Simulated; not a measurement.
# linear Be chain: one chain at several levels of theory, part 3 of 4

How many channels does the linear Be chain carry, and how sure is the answer?

DFT PBE, plane waves, PAW; relaxation of a chain's period (the session's first sound run).

So far, conductance of the lead as this run defines it (G₀): step 3 (the perfect wire, level PBE, k-mesh 1×1×38) 0.00142; step 5 (PBEsol) 0.00450; step 7 (LDA, another cell) 0.0141.

## 8. Relaxing the period

This step: DFT RPBE, plane waves, PAW; relaxation of a chain's period.

The relaxation is repeated under another functional. RPBE strengthens the exchange enhancement and tends to longer, weaker bonds than PBE.

File input.yaml:

```yaml
crystal:
  lattice:
    - [7.5, 0.0, 0.0]
    - [0.0, 7.5, 0.0]
    - [0.0, 0.0, 1.7856]
  atoms:
    - { symbol: Be, position: [0.5, 0.5, 0.0], spin: 0.5 }
magnetization:
  spin_polarized: true
kpoints:
  mp_grid: { grid: [1, 1, 45] }
scf:
  occupations: { method: fermi_dirac, width: 0.05 }
hamiltonian:
  xc: rpbe
relax:
  cell: { fix: [a, b, alpha, beta, gamma] }
  max_steps: 60
```

Command:

```bash
$ dft run input.yaml --threads 4 --pin off --max-ram 8192MiB --backend cpu --events-out ev --progress --plain --runs-dir out
```

Numbers of over 12 decimals in the logs are rounded to 6 here.

What it wrote:

```text
[...]
Crystal: 1 atoms, lattice volume = 100.440 Å³
Basis set: ecut = 420 eV, 1925 PW (Γ), exchange–correlation on 108×108×24 points (8 copies of the dense FFT grid, shifted against one another)
Bands: 6, of which v1, the nominal top of the filled ones, is band 1 counted from 1 (0 counted from 0)
Symmetry: 16 space group operations
[...]
-0.098127      -0.000000       0.000000
       -0.000000      -0.098127       0.000000
        0.000000       0.000000       0.003358
  P = ⅓ Tr σ = -0.0643 GPa (-0.643 kbar)
--- Relaxed structure (7 steps of the walk, 7 accepted, 2 SCFs on fresh bases) ---
[...]
cell:  # Å, volume = 122.0319 Å³
    - [7.5, 0.0, 0.0]
    - [0.0, 7.5, 0.0]
    - [0.0, 0.0, 2.169456]
  atoms:
    - { symbol: Be, position: [0.5, 0.5, 0.0] }
[key lines of the parts left out:]
SCF converged after 3 iterations
Magnetization: -0.0000 μB (1.0000 up, 1.0000 down)
Free energy (F): -91.482369 eV
Fermi energy:    -2.314032 eV
```

Run time: 9.6 s. Hardware: 4 threads of Intel Xeon 6975P-C (Granite Rapids), shared host; peak memory 0.36 GiB; 18 s of CPU time.

Step by step:

```tsv
step	energy less that of the first step (eV)	largest force component (eV/Å)	pressure (GPa)	volume (Å³)
1	0.0000	0.0000	3.47	100.44
2	-0.2675	0.0000	2.38	105.34
3	-0.4485	0.0000	1.55	110.23
4	-0.5613	0.0000	0.75	115.25
5	-0.6063	0.0000	0.12	120.15
6	-0.6094	0.0000	-0.06	121.85
7*	-0.6116	0.0000	-0.05	121.85
8	-0.6116	0.0000	-0.06	122.03
9*	-0.6116	0.0000	-0.06	122.03
```

Relaxation steps marked * repeat the geometry before them on a plane-wave basis chosen anew for their cell, so energy and pressure can jump there.

```tsv
cell as run	before	after	change
c (Å)	1.786	2.169	+21.5 %
```

The relaxed structure:

```
Be
1.0
     7.50000    0.00000    0.00000
     0.00000    7.50000    0.00000
     0.00000    0.00000    2.16946
Be
1
Cartesian
  3.7500 3.7500 0.0000
```

The cell's length comes to 2.169 Å, +0.6 % against the first run, with no moment. That is +21 % against the start, more than a small adjustment.

The cell grew by 21.5 % in its periodic edges.

## 9. The perfect wire, level RPBE, k-mesh 1×1×37

This step: DFT RPBE, plane waves, PAW; channels and complex bands of a perfect chain.

The channels are counted again under RPBE, at the period that it gave.

File input.yaml:

```yaml
crystal:
  lattice:
    - [7.5, 0.0, 0.0]
    - [0.0, 7.5, 0.0]
    - [0.0, 0.0, 2.1694563633]
  atoms:
    - { symbol: Be, position: [0.5, 0.5, 0.0] }
kpoints:
  mp_grid: { grid: [1, 1, 37] }
  band_path: { path: ["Γ", Z], npoints: 60 }
scf:
  occupations: { method: fermi_dirac, width: 0.05 }
hamiltonian:
  xc: rpbe
output:
  transmission:
    e_range: [-2, 2]
    de: 0.035
    kmesh: [1, 1]
    reduced_basis: true
    leads: [[0, 0]]
  dos: { projected: true, e_range: [-6, 4] }
```

What it wrote:

```text
[...]
Crystal: 1 atoms, lattice volume = 122.032 Å³
Basis set: ecut = 420 eV, 2407 PW (Γ)
Bands: 5, of which v1, the nominal top of the filled ones, is band 1 counted from 1 (0 counted from 0)
Symmetry: 16 space group operations
[...]
k-points: 19 of 37
[...]
--- Band table (eV; the first three rows and the last of 19) ---
[...]
--- Transmission ---
  basis      : 497 plane waves across, 3 finite elements along
  points     : 1, standing for a mesh of 1 x 1
[...]
crystal 0  : Be1, at the sites [0, 0], period 2.1695 Å: whole cells are its period
[...]
filled         : 0.2 meV over the level at which it is neutral
    channels       : 0.000000e0 a spin
[...]
slowest decay  : 0.1390 /Å at (0.0000, 0.0000)
[key lines of the parts left out:]
SCF converged after 6 iterations
Free energy (F): -91.482313 eV
Fermi energy:    -2.314282 eV
```

Elapsed: 17 s, on 4 threads; peak memory 0.41 GiB; 33 s of CPU time.

Table of open channels of the lead, one spin by energy, zero at the Fermi level:

```tsv
energy (eV)	open channels of the lead, one spin
-2.000	1
-1.790	1
-1.615	1
-1.405	1
-1.195	1
-0.985	1
-0.810	1
-0.600	1
-0.390	1
-0.215	1
-0.005	0
0.205	0
0.415	2
0.590	2
0.800	2
1.010	2
1.185	2
1.395	2
1.605	2
1.815	2
```

At the computed energy nearest the Fermi level there are 0 channels a spin, and the thermal average gives 5.1e-4 G₀; the gap is 0.45 eV.

## 10. Side by side

Times are for 4 threads of Intel Xeon 6975P-C (Granite Rapids), shared host. The runs compared:

```tsv
no.	level	conductance of the lead as this run defines it (G₀)	time	memory (GiB)
1	PBE	0.001416	17 s	0.43
2	PBEsol	0.004498	17 s	0.42
3	LDA	0.01409	14 s	0.4
4	RPBE	5.08e-4	17 s	0.41
```

The runs together. Table of open channels of the lead by energy, zero at the Fermi level:

```tsv
energy (eV)	PBE = RPBE	PBEsol	LDA
-2.000	1	1	1
-1.895	1	1	1
-1.790	1	1	1
-1.685	1	1	1
-1.615	1	1	1
-1.510	1	1	1
-1.405	1	1	1
-1.300	1	1	1
-1.195	1	1	1
-1.090	1	1	1
-0.985	1	1	1
-0.915	1	1	1
-0.810	1	1	1
-0.705	1	1	1
-0.600	1	1	1
-0.495	1	1	1
-0.390	1	1	1
-0.285	1	1	1
-0.215	1	1	1
-0.110	0	0	0
-0.005	0	0	0
0.100	0	0	0
0.205	0	2	2
0.310	2	2	2
0.415	2	2	2
0.485	2	2	2
0.590	2	2	2
0.695	2	2	2
0.800	2	2	2
0.905	2	2	2
1.010	2	2	2
1.115	2	2	2
1.185	2	2	2
1.290	2	2	2
1.395	2	2	2
1.500	2	2	2
1.605	2	2	2
1.710	2	2	2
1.815	2	2	2
1.885	2	2	2
```

## 11. Relaxation of atoms and period, cutoff 1800 eV

This step: DFT PBE, plane waves, norm-conserving; relaxation of a chain's period.

The same functional on other atomic datasets tests how far the result hangs on the treatment of the cores. Against the first PBE run of this kind, the cutoff is 1800 eV against 420.

File input.yaml:

```yaml
crystal:
  lattice:
    - [7.5, 0.0, 0.0]
    - [0.0, 7.5, 0.0]
    - [0.0, 0.0, 1.7856]
  atoms:
    - { symbol: Be, position: [0.5, 0.5, 0.0], spin: 0.5 }
magnetization:
  spin_polarized: true
kpoints:
  mp_grid: { grid: [1, 1, 45] }
scf:
  occupations: { method: fermi_dirac, width: 0.05 }
hamiltonian:
  xc: pbe
  pseudopotentials: { kind: nc }
relax:
  cell: { fix: [a, b, alpha, beta, gamma] }
  max_steps: 60
```

What it wrote:

```text
[...]
Crystal: 1 atoms, lattice volume = 100.440 Å³
Basis set: ecut = 1800 eV, 17401 PW (Γ), exchange–correlation on 216×216×50 points (8 copies of the dense FFT grid, shifted against one another)
Bands: 7, of which v1, the nominal top of the filled ones, is band 2 counted from 1 (1 counted from 0)
Symmetry: 16 space group operations
[...]
-0.091224       0.000000       0.000000
        0.000000      -0.091224       0.000000
        0.000000       0.000000       0.002924
  P = ⅓ Tr σ = -0.0598 GPa (-0.598 kbar)
--- Relaxed structure (8 steps of the walk, 8 accepted, 2 SCFs on fresh bases) ---
[...]
cell:  # Å, volume = 121.3691 Å³
    - [7.5, 0.0, 0.0]
    - [0.0, 7.5, 0.0]
    - [0.0, 0.0, 2.157673]
  atoms:
    - { symbol: Be, position: [0.5, 0.5, 0.0] }
[key lines of the parts left out:]
SCF converged after 4 iterations
Magnetization: -0.0000 μB (2.0000 up, 2.0000 down)
Free energy (F): -389.017692 eV
Fermi energy:    -2.330153 eV
```

The job ended after 56 s (4 threads; peak memory 0.92 GiB; 2.1 min of CPU time).

The cell's length comes to 2.158 Å, +0.1 % against the first run, with no moment. That is +21 % against the start, more than a small adjustment.

## 12. Relaxation of atoms and period

This step: DFT PBE, plane waves, PAW; relaxation of a chain's period.

No moment formed, so a run without spin should agree; this checks it and saves time.

input.yaml, the sections that differ from step 11:

```yaml
crystal:
  lattice:
    - [7.5, 0.0, 0.0]
    - [0.0, 7.5, 0.0]
    - [0.0, 0.0, 1.7856]
  atoms:
    - { symbol: Be, position: [0.5, 0.5, 0.0] }
hamiltonian:
  xc: pbe
# kpoints, scf, relax: as in step 11
# magnetization: removed
```

What it wrote:

```text
[...]
Crystal: 1 atoms, lattice volume = 100.440 Å³
Basis set: ecut = 420 eV, 1925 PW (Γ), exchange–correlation on 108×108×24 points (8 copies of the dense FFT grid, shifted against one another)
Bands: 5, of which v1, the nominal top of the filled ones, is band 1 counted from 1 (0 counted from 0)
Symmetry: 16 space group operations
[...]
k-points: 23 of 45
[...]
--- Stress (GPa, compression-positive) ---
       -0.090937       0.000000       0.000000
        0.000000      -0.090937       0.000000
        0.000000       0.000000       0.004677
  P = ⅓ Tr σ = -0.0591 GPa (-0.591 kbar)
--- Relaxed structure (7 steps of the walk, 7 accepted, 2 SCFs on fresh bases) ---
[...]
cell:  # Å, volume = 121.2486 Å³
    - [7.5, 0.0, 0.0]
    - [0.0, 7.5, 0.0]
    - [0.0, 0.0, 2.155531]
  atoms:
    - { symbol: Be, position: [0.5, 0.5, 0.0] }
[key lines of the parts left out:]
SCF converged after 4 iterations
Free energy (F): -90.384990 eV
Fermi energy:    -2.366430 eV
```

The job ended after 3.6 s (4 threads; peak memory 0.37 GiB).

The cell's length comes to 2.156 Å, -0.0 % against the first run, with spin left out. That is +21 % against the start, more than a small adjustment.

## 13. Comparing the runs

Times are for 4 threads of Intel Xeon 6975P-C (Granite Rapids), shared host. Results by setting:

```tsv
no.	level	cell length along the wire (Å)	time	memory (GiB)
1	PBE	2.156	8.7 s	0.37
2	PBEsol	2.160	8.3 s	0.36
3	LDA	2.138	5.4 s	0.34
4	RPBE	2.169	9.6 s	0.36
5	PBE, NC files	2.158	56 s	0.92
6	PBE, no spin	2.156	3.6 s	0.37
```

## 14. Two-component spinors

This step: DFT PBE, plane waves, fully relativistic PAW; channels of a perfect chain with spin-orbit coupling.

Spin-orbit coupling mixes the spins and splits bands that cross or touch without it, so it can open or close channels. Fully relativistic datasets take the place of the scalar ones. The window is narrow, since spinor matrices are twice as large.

File input.yaml:

```yaml
crystal:
  lattice:
    - [7.5, 0.0, 0.0]
    - [0.0, 7.5, 0.0]
    - [0.0, 0.0, 2.1555388428]
  atoms:
    - { symbol: Be, position: [0.5, 0.5, 0.0] }
kpoints:
  mp_grid: { grid: [1, 1, 38] }
  band_path: { path: ["Γ", Z], npoints: 60 }
scf:
  occupations: { method: fermi_dirac, width: 0.05 }
hamiltonian:
  xc: pbe
  pseudopotentials: { kind: paw_fr }
output:
  transmission:
    e_range: [-0.42, 0.42]
    de: 0.035
    kmesh: [1, 1]
    reduced_basis: false
    leads: [[0, 0]]
magnetization:
  noncollinear: true
  spin_orbit: true
```

What it wrote:

```text
[...]
non-collinear run that drives no moment, with spin-orbit: no starting moment large enough to seed its density (crystal.atoms[].spin), no starting occupations that ask for one, no magnetisation constraint and no magnetic field, so the semilocal B_xc is pinned to zero
Crystal: 1 atoms, lattice volume = 121.249 Å³
Basis set: ecut = 420 eV, 2351 PW (Γ)
Bands: 10, of which v1, the nominal top of the filled ones, is band 2 counted from 1 (1 counted from 0)
Symmetry: 16 space group operations + 16 with time reversal
[...]
k-points: 20 of 38
Projection manifold: j_resolved (fully-relativistic pseudo-atomic orbitals)
[...]
SCF iter   1: F=—  HF=-90.687675 eV  |F-HF|=—  |Δ(HF+E_count)|=         —  Δρ=2.40e-2  dr2=1.02e0  dr2_m=0.00e0 (ungated)  ethr=3.10e-3  |M|=0.00e0 ∫|m|=0.00e0 μB  |m|>n=0.0e0 m-floor=0.0e0 τ_xc=0.0e0  β_m=0.30  ⟨swp⟩=5.7  Hψ=792  notcnv=0
[...]
SCF iter   8: F=-90.385051 eV  HF=-90.385051 eV  |F-HF|=6.62e-11  |Δ(HF+E_count)|=   6.93e-9  Δρ=2.53e-7  dr2=8.62e-11  dr2_m=0.00e0 (ungated)  ethr=1.47e-9  |M|=0.00e0 ∫|m|=0.00e0 μB  |m|>n=0.0e0 m-floor=0.0e0 τ_xc=0.0e0  ⟨swp⟩=1.0  Hψ=238  notcnv=0
SCF 1 converged in 8 iterations: F = -90.385051 eV  dr2 = 8.62e-11
[...]
transmission: 3 of 3 steps passed
Second SCF, for the conductance: iteration 1, dr2 1.615e-5 eV
Second SCF, for the conductance: iteration 2, dr2 5.447e-6 eV
Second SCF, for the conductance: iteration 3, dr2 2.872e-8 eV
transmission: 3 of 3 steps passed
SCF converged after 8 iterations
Magnetization: |M| = 0.0000 μB,  M = (+0.0000, +0.0000, +0.0000) μB
Absolute magnetization: 0.0000 μB (∫|m|)
  site 0: m = (+0.0000, +0.0000, +0.0000) μB, |m| = 0.0000 μB  (R = 0.89 Å)
Free energy (F): -90.385051 eV
[...]
Internal energy: -90.383451 eV  (E = F + TS)
E sigma→0 (E₀):  -90.384251 eV
Entropy (-TS):   -0.001600 eV (-1.600 meV/atom)
Fermi energy:    -2.366591 eV
[...]
--- Band table (eV; the first three rows and the last of 20) ---
[...]
--- Transmission ---
  basis      : 497 plane waves across, 3 finite elements along
  points     : 1, standing for a mesh of 1 x 1
[...]
crystal 0  : Be1, at the sites [0, 0], period 2.1555 Å: whole cells are its period
[...]
filled         : 0.1 meV over the level at which it is neutral
    channels       : 0.000000e0 of both spins
[...]
slowest decay  : 0.1333 /Å at (0.0000, 0.0000)
```

Elapsed: 7.8 min, on 4 threads; peak memory 5.1 GiB.

Numbers from this step:

* energy at zero smearing: -90.3843 eV
* conductance of the lead as this run defines it: 0.001416 G₀
* slowest decay in the lead at the energy nearest the Fermi level: 0.1333 Å⁻¹
* channels at the energy nearest the Fermi level, both spins: 0
* band gap: 0.3977 eV

Open channels of the lead, both spins against energy, zero at the Fermi level:

```tsv
energy (eV)	open channels of the lead, both spins
-0.420	2
-0.385	2
-0.350	2
-0.315	2
-0.280	2
-0.245	2
-0.210	2
-0.175	0
-0.140	0
-0.105	0
-0.070	0
-0.035	0
0.000	0
0.035	0
0.070	0
0.105	0
0.140	0
0.175	0
0.210	0
0.245	4
0.280	4
0.315	4
0.350	4
0.385	4
0.420	4
```

The slowest values at each energy, most degenerate partners merged, listed up to 1.5 1/Å. Table of Im kz of the slowest decaying states by energy, zero at the Fermi level:

```tsv
energy (eV)	decay 1 (Å⁻¹)	decay 2 (Å⁻¹)	decay 3 (Å⁻¹)	decay 4 (Å⁻¹)
-0.420	0.413	0.413	0.911	1.07
-0.385	0.402	0.402	0.905	1.06
-0.350	0.390	0.390	0.900	1.06
-0.315	0.377	0.378	0.895	1.06
-0.280	0.365	0.365	0.889	1.05
-0.245	0.352	0.352	0.884	1.05
-0.210	0.338	0.338	0.878	1.04
-0.175	0.0271	0.324	0.324	0.873
-0.140	0.0655	0.309	0.309	0.867
-0.105	0.0881	0.293	0.293	0.862
-0.070	0.106	0.276	0.276	0.856
-0.035	0.120	0.259	0.259	0.850
0.000	0.133	0.239	0.240	0.845
0.035	0.145	0.219	0.219	0.839
0.070	0.155	0.196	0.196	0.833
0.105	0.165	0.170	0.171	0.827
0.140	0.140	0.140	0.174	0.821
0.175	0.1	0.101	0.182	0.815
0.210	0.0228	0.0256	0.189	0.809
0.245	0.197	0.803	0.984	1.19
0.280	0.203	0.797	0.979	1.18
0.315	0.210	0.791	0.974	1.18
0.350	0.216	0.785	0.970	1.18
0.385	0.222	0.779	0.965	1.17
0.420	0.227	0.773	0.960	1.17
```

Electronic bands along the path, in eV, zero at the Fermi level; v1 is the highest filled band, c1 the lowest empty one:

```tsv
point	v2	v1	c1	c2	c3	c4
Γ	-3.99	-3.99	0.23	0.23	0.23	0.23
halfway	-2.61	-2.61	2.17	2.17	2.17	2.17
Z	-0.17	-0.17	4.74	4.74	6.70	6.70
```

The electronic bands as a text plot (rows in eV, shown from -4.0 to 4.0 only):

```
    3.8 |                     +++             ++
    3.5 |                 ++++              ++
    3.1 |             ++++                ++
    2.8 |    +++++++++                  ++
    2.5 |++++                        +++
    2.1 |                           +
    1.8 |                        +++
    1.5 |                     +++
    1.1 |                 ++++
    0.8 |             ++++
    0.5 |      +++++++
    0.1 |++++++
   -0.2 |                                                   *****
   -0.5 |                                              *****
   -0.8 |                                           ***
   -1.2 |                                         **
   -1.5 |                                     ****
   -1.8 |                                  ***
   -2.2 |                               ***
   -2.5 |                            ***
   -2.8 |                        ****
   -3.2 |                   *****
   -3.5 |              *****
   -3.8 |**************
         Γ                                                      Z
```

At the computed energy nearest the Fermi level there are 0 spinor channels, and the thermal average gives 0.00142 G₀; the gap is 0.40 eV.

(Continued in part 4 of 4.)

[Logs are printed without paths, hosts, clocks, repeated set-up lines and the standing remarks that a program may print on its own settings, such as how far it seeks lower states.]

[Hosts, paths, dates, database ids (printed as entryN), source tags and the programs' standing remarks are cut or masked in the printed files.]
